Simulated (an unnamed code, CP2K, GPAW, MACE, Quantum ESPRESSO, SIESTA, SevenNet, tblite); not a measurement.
# SIESTA runs on random packing of Li52Si48 (at. %) (94 atoms)

Wanted: SIESTA inputs and outputs for random packing of Li52Si48 (at. %) (94 atoms), checked against a plane-wave reference.

Program: SIESTA 5.4.2. Level of theory: the method is named at each step. Results are calculated unless marked as measured.

**1. The structure**

The cell holds 94 atoms: 49 Li and 45 Si. Its edges and angles: a = 12.109 Å, b = 12.109 Å, c = 12.109 Å, α = 90.0°, β = 90.0°, γ = 90.0°. 94 atoms (49 Li, 45 Si) packed at random in a cube at 1.5 g/cm³ and pushed apart as soft spheres; a start for melting by ab initio MD, not an equilibrated structure. Then every atom was moved at random, 0.05 Å r.m.s. a Cartesian component.

The yardstick, on the same geometry:

| Item | Value |
| --- | --- |
| method | Kohn-Sham DFT, PBE, SSSP efficiency 1.3.0 pseudopotentials, plane waves (Quantum ESPRESSO 7.5); sssp-pbe-1.3.0-efficiency, cutoffs 45/360 Ry, Γ point |
| r.m.s. force component | 0.979 eV/Å |
| longest force | 8.411 eV/Å |
| pressure | 2.16 GPa |
| time | 3.1 min on 4 MPI ranks of Arm Neoverse V1, shared host |
| CPU time | 12 min |

**2. PBE, DZP, shift 0.01 Ry, mesh 300 Ry**

Method: Kohn-Sham DFT, PBE, PseudoDojo 0.4.1 norm-conserving pseudopotentials (converted to PSML), numerical atomic orbitals (DZP), diagonalisation.

The .psml files are PseudoDojo norm-conserving potentials that we converted to this format, checked against plane waves on the same files for H, C, O, Si, Ge and Ca alone.

input.fdf

```
SystemLabel cell
NumberOfAtoms 94
NumberOfSpecies 2
%block ChemicalSpeciesLabel
  1 3 Li
  2 14 Si
%endblock ChemicalSpeciesLabel
LatticeConstant 1.0 Ang
%block LatticeVectors
  12.10910 0.00000 0.00000
  0.00000 12.10910 0.00000
  0.00000 0.00000 12.10910
%endblock LatticeVectors
PAO.BasisSize DZP
PAO.EnergyShift 0.01 Ry
PAO.Polarization.NonPerturbative T
XC.Functional GGA
XC.Authors PBE
MeshCutoff 300 Ry
%block kgrid_Monkhorst_Pack
  1 0 0 0.0
  0 1 0 0.0
  0 0 1 0.0
%endblock kgrid_Monkhorst_Pack
SolutionMethod diagon
OccupationFunction FD
ElectronicTemperature 580 K
SCF.Mixer.Method Pulay
SCF.Mixer.Weight 0.05
SCF.Mixer.History 8
SCF.Mix Hamiltonian
MaxSCFIterations 300
SCF.DM.Tolerance 1e-04
SCF.H.Tolerance 1.0e-3 eV
WriteForces T
Write.HirshfeldPop T
Write.VoronoiPop T
Write.DM F
Write.H F
XML.Write F
AtomicCoordinatesFormat Fractional
%block AtomicCoordinatesAndAtomicSpecies
  0.50602 0.84111 0.97862 1
  0.81145 0.58231 0.37229 1
  0.54227 0.28813 0.94192 1
  0.07074 0.72936 0.03728 1
  0.42876 0.21769 0.27234 1
  0.56099 0.40688 0.65577 1
  0.46433 0.96132 0.65571 1
  0.99574 0.23137 0.02001 1
  0.27125 0.19712 0.66543 1
  0.04213 0.56186 0.17803 1
  0.04558 0.00084 0.41685 1
  0.78711 0.20501 0.05212 1
  0.67417 0.88870 0.11731 1
  0.95419 0.24741 0.21607 1
  0.57266 0.09622 0.02462 1
  0.12148 0.12670 0.24519 1
  0.43272 0.80230 0.43667 1
  0.33504 0.27733 0.98377 1
  0.87249 0.49282 0.84891 1
  0.76359 0.30596 0.26336 1
  0.84165 0.07845 0.29011 1
  0.69178 0.70371 0.48802 1
  0.34591 0.09642 0.41573 1
  0.45344 0.56773 0.58944 1
  0.27187 0.86926 0.04492 1
  0.33277 0.58980 0.42928 1
  0.86070 0.53744 0.64748 1
  0.78451 0.40565 0.01272 1
  0.24701 0.71892 0.18764 1
  0.29949 0.06735 0.21426 1
  0.06556 0.93409 0.93850 1
  0.02227 0.99305 0.74000 1
  0.91423 0.75612 0.34175 1
  0.40059 0.41659 0.33329 1
  0.06146 0.41718 0.97734 1
  0.88654 0.29203 0.83505 1
  0.88107 0.04859 0.53908 1
  0.23377 0.75742 0.47511 1
  0.61783 0.18377 0.36238 1
  0.64940 0.53385 0.94733 1
  0.69696 0.98079 0.45196 1
  0.75658 0.06530 0.85030 1
  0.43157 0.52128 0.14206 1
  0.32905 0.38846 0.70366 1
  0.67773 0.23690 0.66576 1
  0.90168 0.29692 0.43515 1
  0.66255 0.64293 0.24038 1
  0.15495 0.79917 0.74116 1
  0.74041 0.39950 0.51460 1
  0.15487 0.30900 0.14162 2
  0.43410 0.53869 0.78088 2
  0.58633 0.69259 0.84917 2
  0.08086 0.22365 0.41350 2
  0.95812 0.45971 0.37168 2
  0.58162 0.85456 0.53817 2
  0.46973 0.28469 0.53535 2
[... 34 atom lines left out ...]
  0.01066 0.97072 0.12458 2
  0.13438 0.11652 0.88102 2
  0.14294 0.32477 0.78448 2
  0.28202 0.45124 0.03735 2
%endblock AtomicCoordinatesAndAtomicSpecies
```

Started as:

```sh
$ OMP_NUM_THREADS=1 mpirun -np 2 siesta < input.fdf > output.txt
```

Output:

```text
Version         : 5.4.2
reinit: System Name:
reinit: System Label: cell
initatom: Reading input for the pseudopotentials and atomic orbitals ----------
Species number:   1 Atomic number:    3 Label: Li
Species number:   2 Atomic number:   14 Label: Si
Ground state valence configuration (from tables):   2s01  2p00  3d00  4f00
Ground state valence configuration (from tables):   3s02  3p02  3d00  4f00
---- Processing specs for species: Li
GGA--PBE XC_GGA_X_PBE--XC_GGA_C_PBE pb
Semicore shell(s) with  2 electrons included in the valence for Li
---- Processing specs for species: Si
GGA--PBE XC_GGA_X_PBE--XC_GGA_C_PBE pb
Semicore shell(s): 1s
Li pseudopotential only contains V_ls up to l=1 -- lmxkb reset.
Si pseudopotential only contains V_ls up to l=2 -- lmxkb reset.
Using PAO.SplitTailNorm
%block ChemicalSpeciesLabel
    1    3 Li                      # Species index, atomic number, species label
    2   14 Si                      # Species index, atomic number, species label
%endblock ChemicalSpeciesLabel
%block PAO.Basis                 # Define Basis set
Li                    3                    # Species label, number of l-shells
 n=1   0   1                         # n, l, Nzeta
   2.447
   1.000
 n=2   0   2                         # n, l, Nzeta
   8.986      6.783
   1.000      1.000
 n=2   1   1                         # n, l, Nzeta
   8.986
   1.000
Si                    3                    # Species label, number of l-shells
 n=3   0   2                         # n, l, Nzeta
   5.392      3.847
   1.000      1.000
 n=3   1   2                         # n, l, Nzeta
   6.844      4.952
   1.000      1.000
 n=3   2   1                         # n, l, Nzeta
   6.844
   1.000
%endblock PAO.Basis
coor:   Atomic-coordinates input format  =     Fractional
siesta: System type = bulk
initatomlists: Number of atoms, orbitals, and projectors:     94   879  1202
siesta: ******************** Simulation parameters ****************************
Total number of electrons:   327.000000
Total ionic charge:   327.000000
 Kpoints in:            1 . Kpoints trimmed:            1
siesta: k-grid: Number of k-points = 1
siesta: k-points from Monkhorst-Pack grid
siesta: k-cutoff (effective) =     6.055 Ang
siesta: k-point supercell and displacements
siesta: k-grid:     1     0     0      0.000
siesta: k-grid:     0     1     0      0.000
siesta: k-grid:     0     0     1      0.000
                     ====================================
                        Single-point calculation
                     ====================================
outcell: Unit cell vectors (Ang):
       12.109100    0.000000    0.000000
        0.000000   12.109100    0.000000
        0.000000    0.000000   12.109100
outcell: Cell vector modules (Ang)   :   12.109100   12.109100   12.109100
outcell: Cell angles (23,13,12) (deg):     90.0000     90.0000     90.0000
outcell: Cell volume (Ang**3)        :   1775.5610
Gamma-point calculation with multiply-connected orbital pairs
Gamma-point calculation with multiply-connected orbital pairs
Folding of H and S implicitly performed
Folding of H and S implicitly performed
new_DM -- step:     1
Initializing Density Matrix...
Attempting to read DM from file... Failed...
DM filled with atomic data:
InitMesh: MESH = 128 x 128 x 128 = 2097152
InitMesh: Mesh cutoff (required, used) =   300.000   308.815 Ry
stepf: Fermi-Dirac step function
        iscf     Eharris(eV)        E_KS(eV)     FreeEng(eV)     dDmax    Ef(eV) dHmax(eV)
   scf:    1   -14450.139642   -14694.904673   -14695.186094  1.616154 -5.508498 10.969472
   scf:    2   -14733.723854   -14719.471656   -14719.748537  0.065663 -5.513666  4.368186
   scf:    3   -14729.286141   -14725.743110   -14726.022159  0.040602 -5.516119  2.338804
   scf:    4   -14729.976039   -14728.164707   -14728.452340  0.022594 -5.514720  1.667148
   scf:    5   -14730.048729   -14729.239972   -14729.536295  0.020262 -5.515356  0.988010
   scf:    6   -14730.145986   -14729.773054   -14730.077083  0.018733 -5.519561  0.595327
[...]
scf:   21   -14729.964400   -14729.964384   -14730.281172  0.000041 -5.532429  0.001551
   scf:   22   -14729.964408   -14729.964396   -14730.281173  0.000025 -5.532416  0.001111
   scf:   23   -14729.964428   -14729.964412   -14730.281173  0.000034 -5.532395  0.000774
SCF Convergence by DM+H criterion
max |DM_out - DM_in|         :     0.0000338321
max |H_out - H_in|      (eV) :     0.0007740544
SCF cycle converged after 23 iterations
Using DM_out to compute the final energy and forces
siesta: E_KS(eV) =           -14729.9644
siesta: E_KS - E_eggbox =    -14729.9644
siesta: Atomic forces (eV/Ang):
     1   -0.668402    0.249482   -0.650393
     2   -0.064750    0.240164    0.564654
     3    0.061720    0.324228   -0.710584
     4   -0.622748    0.079997   -0.622357
     5    0.033541    0.056014   -0.340811
     6   -0.124512    0.450654    0.604286
[...]
92    1.281181    0.672600   -0.825463
    93   -0.834242   -1.161809    3.092101
    94   -1.838057    0.217256    0.248421
----------------------------------------
   Tot   -0.000488    0.002041   -0.001472
----------------------------------------
   Max    7.853798
   Res    1.097139    sqrt( Sum f_i^2 / 3N )
----------------------------------------
   Max    7.853798    constrained
Stress tensor Voigt[x,y,z,yz,xz,xy] (kbar):      -26.05      -41.01      -37.25        2.06        3.27       -8.32
(Free)E + p*V (eV/cell)   -14691.7531
Target enthalpy (eV/cell)   -14730.2812
siesta: Program's energy decomposition (eV):
siesta: Ebs     =     -7346.962292
siesta: Eions   =     17535.611063
siesta: Ena     =      3416.201517
siesta: Ekin    =      8785.734070
siesta: Enl     =     -5438.788516
siesta: DEna    =       136.083431
siesta: DUscf   =         7.802374
siesta: Ex      =     -3750.700422
siesta: Ec      =      -350.685803
siesta: Exc     =     -4101.386226
siesta: Eharris =    -14729.964428
siesta: Etot    =    -14729.964412
siesta: FreeEng =    -14730.281173
siesta: Final energy (eV):
siesta:  Band Struct. =   -7346.962292
siesta:       Kinetic =    8785.734070
siesta:       Hartree =    3111.105137
siesta:         Exch. =   -3750.700422
siesta:         Corr. =    -350.685803
siesta:   Exch.-corr. =   -4101.386226
siesta:  Ion-electron =  -17535.889471
siesta:       Ion-ion =   -4989.527922
siesta:         Total =  -14729.964412
siesta:         Fermi =      -5.532395
siesta: Stress tensor (static) (eV/Ang**3):
siesta:    -0.016256   -0.005194    0.002043
siesta:    -0.005194   -0.025593    0.001287
siesta:     0.002043    0.001286   -0.023248
siesta: Cell volume =       1775.561000 Ang**3
siesta: Pressure (static):
siesta:                Solid            Molecule  Units
siesta:           0.00023633          0.00007902  Ry/Bohr**3
siesta:           0.02169911          0.00725528  eV/Ang**3
siesta:          34.76581152         11.62424136  kBar
    Orbital volume contribution        =         101.550573 eV
    (Free)E + p_basis*V_orbitals       =      -14628.730600 eV
    (Free)Eharris+ p_basis*V_orbitals  =      -14628.730615 eV
Hirshfeld Atomic Populations:
Atom #   charge [q] valence [e]  Species
     1    -0.047488    3.047488  Li
     2    -0.000860    3.000860  Li
     3     0.070372    2.929628  Li
     4     0.014178    2.985822  Li
     5     0.027546    2.972454  Li
     6    -0.017329    3.017329  Li
[...]
50     0.039278    3.960722  Si
    51    -0.016388    4.016388  Si
    52    -0.016288    4.016288  Si
    53     0.018669    3.981331  Si
    54    -0.022989    4.022989  Si
    55    -0.064742    4.064742  Si
[...]
--------------------
 Total    -0.000001
Voronoi Atomic Populations:
Atom #   charge [q] valence [e]  Species
[...]
47    -0.110049    3.110049  Li
    48    -0.054789    3.054789  Li
    49     0.072906    2.927094  Li
[...]
92     0.073623    3.926377  Si
    93     0.069697    3.930303  Si
    94    -0.004544    4.004544  Si
--------------------
 Total    -0.000001
```

Banners, paths, timers and routine set-up lines are dropped from the logs unmarked, and long logs keep their key lines alone; longer cuts are marked.

Against the reference:

```yaml
r_m_s_force_component: 1.097 eV/Å
r_m_s_difference_of_force_components: 173.3 meV/Å
longest_difference_of_force_vectors: 905.9 meV/Å
force_difference_over_r_m_s_force: 17.7 %
slope_of_forces_against_the_reference_s: 1.112
correlation_of_force_components: 0.9925
pressure: 3.477 GPa
pressure_difference: 1.317 GPa
```

Length of the force difference by element (eV/Å):

```tsv
element	atoms	mean	most
Li	49	0.076	0.15
Si	45	0.37	0.91
```

Local excerpt of 10 atoms (numbers count through the whole input) about Si59, whose charge lies farthest from its element's mean; x, y, z are measured from there.

```tsv
atom	x	y	z	distance (Å)	Hirshfeld charge (e)	Fx	Fy	Fz (eV/Å)
Si59	0.00	0.00	0.00	0.00	0.07	-0.65	-0.45	-0.58
Si52	2.02	-0.73	0.99	2.36	-0.02	0.30	-0.28	0.03
Si58	-1.17	2.04	0.53	2.41	0.07	-0.30	0.70	0.18
Si51	0.17	-2.59	0.16	2.60	-0.02	0.50	0.36	0.47
Si61	-2.13	-1.23	0.86	2.61	0.04	0.13	-0.40	0.44
Li7	0.54	2.53	-1.36	2.92	-0.05	0.10	-0.30	0.19
Li1	1.05	1.07	2.55	2.96	-0.05	-0.67	0.25	-0.65
Si78	-0.24	-1.82	2.35	2.98	0.05	-0.10	0.52	0.32
Si88	-1.50	1.81	-2.06	3.12	0.01	-0.75	0.18	-0.34
Li24	0.41	-2.24	-2.16	3.14	0.03	0.65	0.57	-0.32
```

Forces lie 18 % from the reference's.

The difference per atom is largest on Si (0.37 eV/Å on average, against 0.076 on Li).

**3. LDA, DZP, shift 0.01 Ry, mesh 300 Ry**

Method: Kohn-Sham DFT, LDA, PseudoDojo 0.4.1 norm-conserving pseudopotentials (converted to PSML), numerical atomic orbitals (DZP), diagonalisation.

The pseudopotential files are exchanged too: the .psml files are now those for LDA.

Edit input.fdf of step 2 so:

```diff
@@ -16,4 +16,4 @@
 PAO.Polarization.NonPerturbative T
-XC.Functional GGA
-XC.Authors PBE
+XC.Functional LDA
+XC.Authors PW92
 MeshCutoff 300 Ry
```

Output:

```text
Version         : 5.4.2
reinit: System Name:
reinit: System Label: cell
initatom: Reading input for the pseudopotentials and atomic orbitals ----------
Species number:   1 Atomic number:    3 Label: Li
Species number:   2 Atomic number:   14 Label: Si
Ground state valence configuration (from tables):   2s01  2p00  3d00  4f00
[... lines left out ...]
        iscf     Eharris(eV)        E_KS(eV)     FreeEng(eV)     dDmax    Ef(eV) dHmax(eV)
[... lines left out ...]
SCF Convergence by DM+H criterion
[... lines left out ...]
SCF cycle converged after 22 iterations
[... lines left out ...]
   Max    7.449521
[... lines left out ...]
   Max    7.449521    constrained
Stress tensor Voigt[x,y,z,yz,xz,xy] (kbar):       -4.40      -18.53      -14.66        2.13        3.13       -8.25
[... lines left out ...]
siesta: FreeEng =    -14653.070897
[... lines left out ...]
siesta:         Fermi =      -5.763715
[... lines left out ...]
siesta:           0.00781989         -0.00660095  eV/Ang**3
siesta:          12.52884974        -10.57588408  kBar
    Orbital volume contribution        =         102.552394 eV
    (Free)E + p_basis*V_orbitals       =      -14550.518503 eV
    (Free)Eharris+ p_basis*V_orbitals  =      -14550.518514 eV
Hirshfeld Atomic Populations:
Atom #   charge [q] valence [e]  Species
     1    -0.049310    3.049310  Li
     2    -0.003397    3.003397  Li
     3     0.068531    2.931469  Li
[...]
50     0.041662    3.958338  Si
    51    -0.015668    4.015668  Si
    52    -0.015992    4.015992  Si
[...]
--------------------
 Total    -0.000020
Voronoi Atomic Populations:
Atom #   charge [q] valence [e]  Species
[...]
48    -0.060469    3.060469  Li
    49     0.071522    2.928478  Li
[...]
93     0.072326    3.927674  Si
    94     0.001203    3.998797  Si
--------------------
 Total    -0.000020
```

Against the reference:

```yaml
r_m_s_force_component: 1.028 eV/Å
r_m_s_difference_of_force_components: 106.1 meV/Å
longest_difference_of_force_vectors: 547.5 meV/Å
force_difference_over_r_m_s_force: 10.84 %
slope_of_forces_against_the_reference_s: 1.045
correlation_of_force_components: 0.9956
pressure: 1.253 GPa
pressure_difference: -0.9071 GPa
```

Against the first run (18 %), the force difference from the reference is 11 %; another functional landing nearer a PBE reference means that errors partly cancel.

The difference per atom is largest on Si (0.23 eV/Å on average, against 0.036 on Li).

[end of part 1 of 2]

[Also dropped from logs without a mark: logging warnings of Python, and SIESTA's first energy breakdown and zero terms.]

[Logs are printed without paths, hosts, clocks, repeated set-up lines and the standing remarks that a program may print on its own settings, such as how far it seeks lower states.]

[Hosts, paths, dates, database ids (printed as entryN), source tags and the programs' standing remarks are cut or masked in the printed files.]

[In the cut log the line «Semicore shell(s)» belongs to another species than the heading above it.]
